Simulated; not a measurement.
## I(V) of Cu(111) + 1 layer Rh(111) / 4.0 Å vacuum / Cu(111)

How does Cu(111) + 1 layer Rh(111) / 4.0 Å vacuum / Cu(111) conduct as the bias rises, and where does the voltage fall?

Calculated with an electronic-structure code; plane-wave DFT, PBE, PAW files; density and current solved under bias between two reservoirs (Landauer), atoms on ideal sites; PAW set soft_1.

The cell holds 25 atoms: 24 Cu and 1 Rh. Its edges and angles: a = 2.556 Å, b = 2.556 Å, c = 66.175 Å, α = 90.0°, β = 90.0°, γ = 120.0°. It derives from Cu and Rh. Regions: left lead, 13 atoms (12 Cu and 1 Rh); right lead, 12 atoms (12 Cu). Vacuum lies along c.

| Item | Value |
| --- | --- |
| conductance at 0 V | 1.6e14 S/m² |
| current density at -1 V | -1.29e14 A/m² |
| current density at -0.5 V | -7.33e13 A/m² |
| current density at 0.5 V | 7.41e13 A/m² |
| current density at 1 V | 1.62e14 A/m² |
| voltage drop at 1 V | 0.845 V |

What this shows: The junction passes 1.6e14 A/m² at 1 V and has a conductance of 1.6e14 S/m² at 0 V. With 0.11 G0 per surface cell the junction lies between tunnelling and contact. 84.5 % of the bias falls between the cuts in the two leads at 1 V, the rest at the reservoirs. From 0.5 to 1 V in size, I/V changes by a factor of 1.1 on the positive branch (near linear) and 0.88 on the negative one (near linear). At ±1 V the current is 1.3 times larger when the lower lead has the higher Fermi level, and the half mesh gives the same sense (1.2). On every other k-point the current differs by up to 5.5 % (at 0.5 V), a sign, though no proof, that the mesh serves. Rh(111) is compressed by 4.9 % in plane to fit Cu(111).

Q: Write an input and a launch command for the first run that leads to these results.

A: The input that was run:

input.yaml

```yaml
crystal:
  lattice:
    - [2.5561627297, 0.0, 0.0]
    - [-1.2780813649, 2.2137018601, 0.0]
    - [0.0, 0.0, 66.1748179745]
  atoms:
    - { symbol: Cu, position: [0.0, 0.0, 0.1057804194] }
    - { symbol: Cu, position: [0.3333333333, 0.6666666667, 0.1373195788] }
    - { symbol: Cu, position: [0.6666666667, 0.3333333333, 0.1688587381] }
    - { symbol: Cu, position: [0.0, 0.0, 0.2003978975] }
    - { symbol: Cu, position: [0.3333333333, 0.6666666667, 0.2319370568] }
    - { symbol: Cu, position: [0.6666666667, 0.3333333333, 0.2634762162] }
    - { symbol: Cu, position: [0.0, 0.0, 0.2950153755] }
    - { symbol: Cu, position: [0.3333333333, 0.6666666667, 0.3265545349] }
    - { symbol: Cu, position: [0.6666666667, 0.3333333333, 0.3580936942] }
    - { symbol: Cu, position: [0.0, 0.0, 0.3896328536] }
    - { symbol: Cu, position: [0.3333333333, 0.6666666667, 0.4211720129] }
    - { symbol: Cu, position: [0.6666666667, 0.3333333333, 0.4527111723] }
    - { symbol: Rh, position: [0.0, 0.0, 0.4868428738] }
    - { symbol: Cu, position: [0.6666666667, 0.3333333333, 0.5472888277] }
    - { symbol: Cu, position: [0.0, 0.0, 0.5788279871] }
    - { symbol: Cu, position: [0.3333333333, 0.6666666667, 0.6103671464] }
    - { symbol: Cu, position: [0.6666666667, 0.3333333333, 0.6419063058] }
    - { symbol: Cu, position: [0.0, 0.0, 0.6734454651] }
    - { symbol: Cu, position: [0.3333333333, 0.6666666667, 0.7049846245] }
    - { symbol: Cu, position: [0.6666666667, 0.3333333333, 0.7365237838] }
    - { symbol: Cu, position: [0.0, 0.0, 0.7680629432] }
    - { symbol: Cu, position: [0.3333333333, 0.6666666667, 0.7996021025] }
    - { symbol: Cu, position: [0.6666666667, 0.3333333333, 0.8311412619] }
    - { symbol: Cu, position: [0.0, 0.0, 0.8626804212] }
    - { symbol: Cu, position: [0.3333333333, 0.6666666667, 0.8942195806] }
kpoints:
  mp_grid: { grid: [9, 9, 1] }
hamiltonian:
  xc: pbe
  pseudopotentials: { kind: paw, paw: { folder: soft_1 } }
scf:
  occupations: { method: fermi_dirac, width: 0.1 }
  max_iter: 80
output:
  current_voltage:
    leads: [[5, 6], [18, 19]]
    bias: [0.5, -0.5, 1.0, -1.0]
    kmesh: [20, 20]
    de: 0.036
    electrode_ends: [12, 13]
  write_potential: true
  write_density: true
  volumetric_format: npy
  elf: true
```

Run with:

```sh
> dft run input.yaml --threads 4 --pin off --max-ram 15360MiB --backend cpu --events-out ev --progress --plain --runs-dir out
```

Measured cost of a run of the study that this comes from (SCF and current under bias, PBE, Cu24Rh, 25 atoms, k-mesh 9×9×1, cutoff 420 eV): 25 min on 4 threads of Arm Neoverse N1, shared host.

[Logs are printed without paths, hosts, clocks, repeated set-up lines and the standing remarks that a program may print on its own settings, such as how far it seeks lower states.]

[Hosts, paths, dates, database ids (printed as entryN), source tags and the programs' standing remarks are cut or masked in the printed files.]
